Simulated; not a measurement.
# Slab bands of 2 layers of Pb on Ag(111), part 2 of 3

Aim: the slab bands of 2 layers of Pb on Ag(111), with their weight on the outer layers.

Plane-wave DFT, PBEsol, built-in PAW (the session's first sound run).

So far, work function, upper face (eV): step 2 (relaxing the slab) 3.97.

**3. Bands and layer weights**

Projections on the atoms tell how each level spreads over the atomic layers. In a slab this thin or layered, weight on the outer layers doesn't make a level a surface state.

Contents of input.yaml:

```yaml
crystal:
  lattice:
    - [2.8920667351, 0.0, 0.0]
    - [1.4460333675, 2.504603262, 0.0]
    - [0.0, 0.0, 39.2522634089]
  atoms:
    - { symbol: Ag, position: [0.0, 0.0, 0.2320506998] }
    - { symbol: Ag, position: [0.3333333333, 0.3333333333, 0.2907976984] }
    - { symbol: Ag, position: [0.6666666667, 0.6666666667, 0.3496034116] }
    - { symbol: Ag, position: [0.0, 0.0, 0.409762047] }
    - { symbol: Ag, position: [0.3333333333, 0.3333333333, 0.4699206823] }
    - { symbol: Ag, position: [0.6666666667, 0.6666666667, 0.5300793177] }
    - { symbol: Ag, position: [0.0, 0.0, 0.5892180897] }
    - { symbol: Ag, position: [0.3333333333, 0.3333333333, 0.6484772143] }
    - { symbol: Pb, position: [0.6666666667, 0.6666666667, 0.7172139262] }
    - { symbol: Pb, position: [0.0, 0.0, 0.8078173674] }
kpoints:
  mp_grid: { grid: [18, 18, 1] }
  band_path:
    path: [[0, 0, 0], [0.5, 0, 0], [0.66666667, 0.33333333, 0], [0, 0, 0]]
    npoints: 24
hamiltonian:
  xc: pbesol
scf:
  occupations: { method: fermi_dirac, width: 0.05 }
  convergence: { dr2_threshold: 1.0e-09 }
efield:
  axis: 3
  dipole_correction: true
  ramp_position: 0.97
  ramp_width: 0.06
output:
  fatbands: true
  dos: { projected: true, e_range: [-8, 5] }
  write_potential: true
  write_density: true
  volumetric_format: npy
  elf: true
```

On the command line:

```sh
$ dft run input.yaml --threads 4 --pin off --max-ram 12288MiB --backend cpu --events-out ev --progress --plain --runs-dir out
```

Numbers of over 12 decimals in the logs are rounded to 6 here.

The log of the run:

```text
[...]
Crystal: 10 atoms, lattice volume = 284.323 Å³
Basis set: ecut = 420 eV, 5531 PW (Γ)
Bands: 108, of which v1, the nominal top of the filled ones, is band 90 counted from 1 (89 counted from 0)
Symmetry: 6 space group operations
[...]
k-points: 37 of 324 (time reversal used)
[...]
SCF iter   1: F=—  HF=-83685.402008 eV  |F-HF|=—  |Δ(HF+E_count)|=         —  Δρ=7.19e-3  dr2=1.11e0  ethr=1.77e-3  p=0.033 e·Å  D=2.09e-2 V/Å  ΔV_dip=-0.82 eV  dr2_dipole=1.20e0  V_vac-E_F(+/−)=3.85/4.67 eV  ⟨swp⟩=6.9  Hψ=16260  notcnv=0  defer=173
[...]
SCF iter  10: F=-83685.366197 eV  HF=-83685.366197 eV  |F-HF|=2.91e-10  |Δ(HF+E_count)|=   1.15e-9  Δρ=3.75e-7  dr2=6.02e-10  ethr=1.00e-12  p=0.022 e·Å  D=1.38e-2 V/Å  ΔV_dip=-0.54 eV  dr2_dipole=1.46e-12  V_vac-E_F(+/−)=3.99/4.53 eV  ⟨swp⟩=11.9  Hψ=21402  notcnv=0
SCF 1 converged in 10 iterations: F = -83685.366197 eV  dr2 = 6.02e-10
[...]
NSCF: frozen V_eff on 73 k-points
efield: sawtooth ramp at fractional position 0.9700 (kept from the solve that this one continues, or follows in the run), width 0.0600; the density the first Hamiltonian is built on has a dipole p = 0.022 e·Å; the dipole correction subtracts the counter field D = 1.38e-2 V/Å, which shifts the + side's vacuum level by -0.54 eV against the − side's; the planar-averaged density in the ramp window peaks in size at 2.6e-6 e/Å³
[...]
SCF converged after 10 iterations
Free energy (F): -83685.366197 eV
[...]
Internal energy: -83685.338948 eV  (E = F + TS)
E sigma→0 (E₀):  -83685.352572 eV
Entropy (-TS):   -0.027249 eV (-2.725 meV/atom)
Fermi energy:    9.219096 eV
Dipole field:    D = 0.013804 V/Å  (p = 0.021689 e·Å, saw-weighted, corrected)
Work function:   Φ+ = 3.9924 eV   Φ− = 4.5344 eV
[...]
--- Band table (eV; the first three rows and the last of 37) ---
  k-point 0: bands = [... 86 lower, 6.2037, 6.2037, 6.2117, 6.3274, 6.3274, 6.9536, 7.9174, 9.1387, ... 14 higher]
  k-point 1: bands = [... 86 lower, 6.0396, 6.1775, 6.2076, 6.3316, 6.5407, 7.1990, 8.1646, 9.3321, ... 14 higher]
  k-point 2: bands = [... 86 lower, 6.0086, 6.2180, 6.3432, 6.4050, 6.9610, 7.7013, 8.7060, 9.8408, ... 14 higher]
  k-point 36: bands = [... 86 lower, 7.5010, 7.7613, 11.7374, 12.3031, 12.3905, 12.4220, 12.4751, 12.5973, ... 14 higher]
```

Run time: 86 s. Hardware: 4 threads of Intel Xeon Platinum 8375C at 2.90GHz (Ice Lake), shared host; peak memory 2.1 GiB; 5.5 min of CPU time.

In the SCF lines HF is the Harris–Foulkes energy and dr2 the Hartree energy of the density residual, in eV; the loop may stop once dr2 is under the threshold and the program's other checks hold. Hψ counts applications of the Hamiltonian.

Numbers from this step:

| Property | Result |
| --- | --- |
| energy at zero smearing | -83685.3526 eV |
| work function, upper face | 3.992 eV |
| work function, lower face | 4.534 eV |
| dipole along the normal | 0.02169 e·Å |
| step between the vacuum levels | -0.5419 eV |

The density of states has structure finer than the step of the table below, so its rows give means over 0.25 eV, whole bins alone (the curve runs from -8 to 2 eV). Peaks (eV: height): -5.850: 29.6, -4.810: 29.7, -4.580: 32.6, -4.510: 37.2, -3.670: 34.5, -3.570: 30.2, -2.880: 35.5.

Density of states against energy, zero at the Fermi level; means over each step:

| energy (eV) | density of states (states/eV a cell) |
| --- | --- |
| -7.75 | 0.682 |
| -7.50 | 0.993 |
| -7.25 | 1.33 |
| -7.00 | 1.52 |
| -6.75 | 1.68 |
| -6.50 | 2.15 |
| -6.25 | 9.80 |
| -6.00 | 21.4 |
| -5.75 | 25.6 |
| -5.50 | 18.9 |
| -5.25 | 18.9 |
| -5.00 | 20.3 |
| -4.75 | 25.7 |
| -4.50 | 30.6 |
| -4.25 | 22.3 |
| -4.00 | 22.8 |
| -3.75 | 26.3 |
| -3.50 | 24.5 |
| -3.25 | 22.6 |
| -3.00 | 28.0 |
| -2.75 | 14.4 |
| -2.50 | 3.86 |
| -2.25 | 3.33 |
| -2.00 | 2.76 |
| -1.75 | 2.60 |
| -1.50 | 2.79 |
| -1.25 | 2.49 |
| -1.00 | 2.71 |
| -0.75 | 2.86 |
| -0.50 | 2.84 |
| -0.25 | 3.43 |
| 0.00 | 3.23 |
| 0.25 | 3.23 |
| 0.50 | 3.32 |
| 0.75 | 3.27 |
| 1.00 | 3.00 |
| 1.25 | 2.67 |
| 1.50 | 3.52 |
| 1.75 | 3.25 |

Projected DOS per atom over height of the atomic layer and energy from the Fermi level. Layers: Ag Ag Ag Ag Ag Ag Ag Ag Pb Pb from below.

Ten even steps from '0' (0.00 states/eV) to '9' (4.03 states/eV), each cell a mean:
```
0000000001
0000000001
0000000011
0000000011
0000000011
0000000011
0000000001
0000000001
0000000001
0000000011
5666654101
8756667500
9577767700
8567665700
8888888900
5566665700
5656655600
3876678600
0111111100
0000000000
0000000000
0000000000
```
Columns: height of the atomic layer (Å) from 9.11 to 31.7 (not evenly spaced); rows upwards: energy from the Fermi level (eV) from -7.96 to 1.95.

Shares of the projected weight; 10 atomic layers. Electronic bands along the path, in eV, zero at the Fermi level:

| point | band 87 | band 88 | band 89 | band 90 | band 91 | band 92 | band 93 | band 94 |
| --- | --- | --- | --- | --- | --- | --- | --- | --- |
| Γ | -3.02 | -3.02 | -3.01 | -2.89 | -2.89 | -2.27 | -1.30 | -0.08 |
| halfway | -2.97 | -2.83 | -2.35 | -1.65 | -0.86 | 0.08 | 1.20 | 2.48 |
| M | -0.36 | -0.06 | 0.34 | 0.72 | 1.03 | 1.25 | 1.43 | 1.56 |
| halfway | 0.82 | 1.11 | 1.30 | 1.54 | 1.80 | 2.08 | 2.14 | 2.43 |
| K | -1.72 | -1.46 | 2.52 | 3.08 | 3.17 | 3.20 | 3.26 | 3.38 |
| halfway | -2.84 | -2.44 | -1.79 | -1.10 | -0.30 | 0.66 | 1.78 | 2.96 |
| Γ | -3.02 | -3.02 | -3.01 | -2.89 | -2.89 | -2.27 | -1.30 | -0.08 |

Of the projections kept (top two layers, bottom two layers, interior), the largest for each band there; the rest of the weight can lie on other orbitals:

| point | band 87 | band 88 | band 89 | band 90 | band 91 | band 92 | band 93 | band 94 |
| --- | --- | --- | --- | --- | --- | --- | --- | --- |
| Γ | interior 0.64 | interior 0.64 | interior 0.46 | interior 0.69 | interior 0.69 | top two layers 0.48 | interior 0.46 | bottom two layers 0.53 |
| M | top two layers 0.71 | top two layers 0.51 | interior 0.63 | interior 0.75 | interior 0.70 | interior 0.69 | interior 0.73 | bottom two layers 0.67 |
| K | top two layers 0.99 | top two layers 0.94 | top two layers 0.90 | top two layers 0.78 | interior 0.83 | interior 0.63 | interior 0.96 | bottom two layers 0.55 |
| Γ | interior 0.64 | interior 0.64 | interior 0.46 | interior 0.69 | interior 0.69 | top two layers 0.48 | interior 0.46 | bottom two layers 0.53 |

Surface states, by row:

| point | level (eV from the Fermi level) | share on the top two layers | share on the bottom two layers |
| --- | --- | --- | --- |
| K | -2.026 | 0.9069 | 0 |
| K | -1.756 | 0.9329 | 0 |
| K | -1.718 | 0.9939 | 0 |
| K | -1.458 | 0.9437 | 0 |
| M | -2.636 | 1.00e-6 | 0.8978 |
| M | -0.3649 | 0.7078 | 0.07702 |
| M | 1.763 | 0.9546 | 8.69e-5 |

Valence density in the ca plane at fractional y = 0.000, with atoms of Ag and Pb within 0.2 Å of it. It is the smooth field of the valence electrons, not physical close to the nuclei.

Ten steps, logarithmic in the rise over the least value, from '0' (0 e/Å³) to '9' (19 e/Å³), each cell a mean:
```
11001111125898521111100111111000136776410000
11111221123676311122111112221000124554210000
32112332112332111233211123332100012332100000
32113443111111112344211124432100011221100000
32112442111222111343211123432100012222100000
21112222112454211222111122321100123443210000
11111111125787421111110111211000135675310000
10001111136998621111100011111000136886420000
```
Columns run along c (16.0 Å, from fractional 0.48 to 0.89 of the cell), rows up along a (2.9 Å). Atoms in or near the plane, at fractional coordinates: Ag at (0.59, 0.00), Pb at (0.81, 0.00).

Electrostatic potential energy in the ca plane at fractional y = 0.000, with atoms of Ag and Pb within 0.2 Å of it. With pseudopotentials it is smooth inside the atoms' cores, unlike the true potential.

Ten even steps from '0' (-31 eV) to '9' (13 eV), each cell a mean:
```
99999999973001489999999988889999840120389999
89999889986323689988999987778999962001689999
78998668998767899766899874358999987546899999
68987557899999998655789862137899998888999999
68987557999888998755799863247999988777899999
89998778997545799877899876578999974113799999
99999999984102589999999988889999850000489999
99999999973000389999999998889999830230289999
```
Columns run along c (16.0 Å, from fractional 0.48 to 0.89 of the cell; values clipped at the 3rd and 97th percentile), rows up along a (2.9 Å). Atoms in or near the plane, at fractional coordinates: Ag at (0.59, 0.00), Pb at (0.81, 0.00).

ELF in the ca plane at fractional y = 0.000, with atoms of Ag and Pb within 0.2 Å of it. It is the smooth field of the valence electrons, not physical close to the nuclei.

Values, 5 rows by 16 columns, each cell a mean:
```
0.17 0.17 0.18 0.27 0.63 0.28 0.19 0.18 0.19 0.28 0.23 0.24 0.29 0.21 0.41 0.18
0.20 0.20 0.24 0.18 0.28 0.18 0.24 0.21 0.25 0.37 0.31 0.19 0.35 0.36 0.31 0.10
0.23 0.23 0.31 0.17 0.17 0.17 0.30 0.24 0.27 0.39 0.34 0.16 0.28 0.30 0.23 0.08
0.18 0.18 0.21 0.20 0.40 0.21 0.21 0.19 0.23 0.35 0.29 0.21 0.36 0.35 0.36 0.13
0.17 0.17 0.19 0.30 0.71 0.31 0.20 0.18 0.17 0.26 0.21 0.25 0.24 0.15 0.42 0.19
```
Columns run along c (16.0 Å, from fractional 0.48 to 0.89 of the cell), rows up along a (2.9 Å). Atoms in or near the plane, at fractional coordinates: Ag at (0.59, 0.00), Pb at (0.81, 0.00).

The work function of the upper face is 3.99 eV.

**4. With spin-orbit coupling**

This step: plane-wave DFT, PBE, fully relativistic PAW with spin-orbit coupling.

Heavy atoms split their bands by spin-orbit coupling, so the bands are run again with fully relativistic files.

input.yaml, the sections that differ from step 3:

```yaml
hamiltonian:
  xc: pbe
  pseudopotentials: { kind: paw_fr }
magnetization:
  noncollinear: true
  spin_orbit: true
scf:
  occupations: { method: fermi_dirac, width: 0.05 }
  convergence: { dr2_threshold: 1.0e-08 }
output:
  fatbands: true
  write_potential: true
  write_density: true
  volumetric_format: npy
kpoints:
  mp_grid: { grid: [18, 18, 1] }
  band_path:
    path: [[0, 0, 0], [0.5, 0, 0], [0.66666667, 0.33333333, 0], [0, 0, 0]]
    npoints: 14
# crystal, efield: as in step 3
```

The log of the run:

```text
[...]
non-collinear run that drives no moment, with spin-orbit: no starting moment large enough to seed its density (crystal.atoms[].spin), no starting occupations that ask for one, no magnetisation constraint and no magnetic field, so the semilocal B_xc is pinned to zero
Crystal: 10 atoms, lattice volume = 284.323 Å³
Basis set: ecut = 420 eV, 5531 PW (Γ)
Bands: 216, of which v1, the nominal top of the filled ones, is band 180 counted from 1 (179 counted from 0)
Symmetry: 6 space group operations + 6 with time reversal
[...]
k-points: 37 of 324 (time reversal used)
Projection manifold: j_resolved (fully-relativistic pseudo-atomic orbitals)
[...]
SCF iter   1: F=—  HF=-84632.865688 eV  |F-HF|=—  |Δ(HF+E_count)|=         —  Δρ=5.03e-2  dr2=1.66e1  dr2_m=0.00e0 (ungated)  ethr=3.10e-3  |M|=0.00e0 ∫|m|=0.00e0 μB  |m|>n=0.0e0 m-floor=0.0e0 τ_xc=0.0e0  β_m=1.00  p=0.000 e·Å  D=1.79e-7 V/Å  ΔV_dip=-0.00 eV  dr2_dipole=8.83e0  V_vac-E_F(+/−)=4.77/4.77 eV  ⟨swp⟩=8.8  Hψ=43648  notcnv=0  defer=606
[...]
spin=Noncollinear: LDOS preconditioning applied to the charge; magnetization (m_x, m_y, m_z) channels mix plain (no charge-response kernel on spin).
SCF iter   2: F=—  HF=-84633.681215 eV  |F-HF|=—  |Δ(HF+E_count)|=   8.16e-1  Δρ=6.54e-2  dr2=1.17e1  dr2_m=0.00e0 (ungated)  ethr=3.10e-3  |M|=0.00e0 ∫|m|=0.00e0 μB  |m|>n=0.0e0 m-floor=0.0e0 τ_xc=0.0e0  β_m=0.56  p=0.021 e·Å  D=1.35e-2 V/Å  ΔV_dip=-0.53 eV  dr2_dipole=1.66e0  V_vac-E_F(+/−)=3.92/4.45 eV  ⟨swp⟩=2.5  Hψ=16546  notcnv=0  defer=938
[...]
SCF iter  11: F=-84630.764376 eV  HF=-84630.764376 eV  |F-HF|=5.89e-9  |Δ(HF+E_count)|=   2.05e-8  Δρ=1.64e-6  dr2=8.10e-9  dr2_m=0.00e0 (ungated)  ethr=5.56e-12  |M|=0.00e0 ∫|m|=0.00e0 μB  |m|>n=0.0e0 m-floor=0.0e0 τ_xc=0.0e0  p=0.020 e·Å  D=1.28e-2 V/Å  ΔV_dip=-0.50 eV  dr2_dipole=1.74e-10  V_vac-E_F(+/−)=3.89/4.39 eV  ⟨swp⟩=14.0  Hψ=40390  notcnv=0
SCF 1 converged in 11 iterations: F = -84630.764376 eV  dr2 = 8.10e-9
[...]
SCF converged after 11 iterations
Magnetization: |M| = 0.0000 μB,  M = (+0.0000, +0.0000, +0.0000) μB
Absolute magnetization: 0.0000 μB (∫|m|)
  site 0: m = (+0.0000, +0.0000, +0.0000) μB, |m| = 0.0000 μB  (R = 1.17 Å)
  site 1: m = (+0.0000, +0.0000, +0.0000) μB, |m| = 0.0000 μB  (R = 1.17 Å)
  site 2: m = (+0.0000, +0.0000, +0.0000) μB, |m| = 0.0000 μB  (R = 1.18 Å)
  site 3: m = (+0.0000, +0.0000, +0.0000) μB, |m| = 0.0000 μB  (R = 1.19 Å)
  site 4: m = (+0.0000, +0.0000, +0.0000) μB, |m| = 0.0000 μB  (R = 1.19 Å)
  site 5: m = (+0.0000, +0.0000, +0.0000) μB, |m| = 0.0000 μB  (R = 1.18 Å)
  site 6: m = (+0.0000, +0.0000, +0.0000) μB, |m| = 0.0000 μB  (R = 1.18 Å)
  site 7: m = (+0.0000, +0.0000, +0.0000) μB, |m| = 0.0000 μB  (R = 1.18 Å)
  site 8: m = (+0.0000, +0.0000, +0.0000) μB, |m| = 0.0000 μB  (R = 1.19 Å)
  site 9: m = (+0.0000, +0.0000, +0.0000) μB, |m| = 0.0000 μB  (R = 1.19 Å)
Free energy (F): -84630.764376 eV
[...]
Internal energy: -84630.737731 eV  (E = F + TS)
E sigma→0 (E₀):  -84630.751054 eV
Entropy (-TS):   -0.026645 eV (-2.664 meV/atom)
Fermi energy:    9.393115 eV
Dipole field:    D = 0.012835 V/Å  (p = 0.020168 e·Å, saw-weighted, corrected)
Work function:   Φ+ = 3.8910 eV   Φ− = 4.3950 eV
[...]
--- Band table (eV; the first three rows and the last of 37) ---
  k-point 0: bands = [... 176 lower, 6.4154, 6.4154, 6.4163, 6.4163, 6.5319, 6.5319, 7.1161, 7.1161, ... 32 higher]
  k-point 1: bands = [... 176 lower, 6.3547, 6.3554, 6.4687, 6.4690, 6.7013, 6.7060, 7.3464, 7.3538, ... 32 higher]
  k-point 2: bands = [... 176 lower, 6.4457, 6.4465, 6.5616, 6.5656, 7.1086, 7.1144, 7.8393, 7.8443, ... 32 higher]
  k-point 36: bands = [... 176 lower, 11.9451, 11.9628, 12.5346, 12.5401, 12.5505, 12.5506, 12.6264, 12.6324, ... 32 higher]
```

Wall time 7.7 min (4 threads); peak memory 6.8 GiB.

Numbers from this step:

```
energy at zero smearing        : -84630.7511 eV
work function, upper face      : 3.891 eV
work function, lower face      : 4.395 eV
dipole along the normal        : 0.02017 e·Å
step between the vacuum levels : -0.5039 eV
```

Shares of the projected weight; 10 atomic layers. The electronic bands at the labelled points (eV, zero at the Fermi level):

| point | band 177 | band 178 | band 179 | band 180 | band 181 | band 182 | band 183 | band 184 |
| --- | --- | --- | --- | --- | --- | --- | --- | --- |
| Γ | -2.98 | -2.98 | -2.98 | -2.98 | -2.86 | -2.86 | -2.28 | -2.28 |
| halfway | -2.38 | -2.37 | -1.68 | -1.68 | -0.90 | -0.90 | 0.02 | 0.04 |
| M | 0.32 | 0.32 | 0.71 | 0.71 | 1.01 | 1.01 | 1.24 | 1.24 |
| halfway | 1.27 | 1.28 | 1.50 | 1.51 | 1.75 | 1.76 | 1.89 | 2.01 |
| K | 2.55 | 2.57 | 3.14 | 3.15 | 3.16 | 3.16 | 3.23 | 3.24 |
| halfway | -1.83 | -1.81 | -1.13 | -1.13 | -0.35 | -0.35 | 0.57 | 0.60 |
| Γ | -2.98 | -2.98 | -2.98 | -2.98 | -2.86 | -2.86 | -2.28 | -2.28 |

Of the projections kept (top two layers, bottom two layers, interior), the largest for each band there; the rest of the weight can lie on other orbitals:

| point | band 177 | band 178 | band 179 | band 180 | band 181 | band 182 | band 183 | band 184 |
| --- | --- | --- | --- | --- | --- | --- | --- | --- |
| Γ | interior 0.45 | interior 0.45 | interior 0.64 | interior 0.64 | interior 0.68 | interior 0.68 | top two layers 0.48 | top two layers 0.48 |
| M | interior 0.62 | interior 0.62 | interior 0.76 | interior 0.76 | interior 0.70 | interior 0.70 | interior 0.69 | interior 0.69 |
| K | top two layers 0.89 | top two layers 0.88 | interior 0.69 | interior 0.70 | interior 0.82 | interior 0.82 | interior 0.49 | interior 0.95 |
| Γ | interior 0.45 | interior 0.45 | interior 0.64 | interior 0.64 | interior 0.68 | interior 0.68 | top two layers 0.48 | top two layers 0.48 |

Surface states, by row:

| point | level (eV from the Fermi level) | share on the top two layers | share on the bottom two layers |
| --- | --- | --- | --- |
| K | -2.442 | 0.9885 | 0 |
| K | -2.419 | 0.7533 | 2.01e-6 |
| K | -2.405 | 0.9023 | 0 |
| K | -2.362 | 0.9602 | 0 |
| K | -1.265 | 0.9351 | 0 |
| K | -1.167 | 0.9187 | 0 |
| K | -1.084 | 0.9952 | 0 |
| K | -0.9981 | 0.9948 | 0 |
| M | -0.3669 | 0.7112 | 0.07647 |
| M | -0.3669 | 0.7112 | 0.07647 |
| M | 1.752 | 0.9557 | 9.69e-5 |
| M | 1.752 | 0.9557 | 9.69e-5 |

The work function of the upper face is 3.89 eV.

(Continued in part 3 of 3.)

[Logs are printed without paths, hosts, clocks, repeated set-up lines and the standing remarks that a program may print on its own settings, such as how far it seeks lower states.]

[Hosts, paths, dates, database ids (printed as entryN), source tags and the programs' standing remarks are cut or masked in the printed files.]

[Maps of the electrostatic potential energy from the program leave out the sawtooth potential of an applied field or a dipole correction, so their vacuum need not be flat; planar profiles and work functions include it.]

[The density of states shown here was stored with 400 of the rows of the run's finer table, so its peaks can read low, often by over a quarter, or be missed, and its means over a window can be off by a tenth or more.]
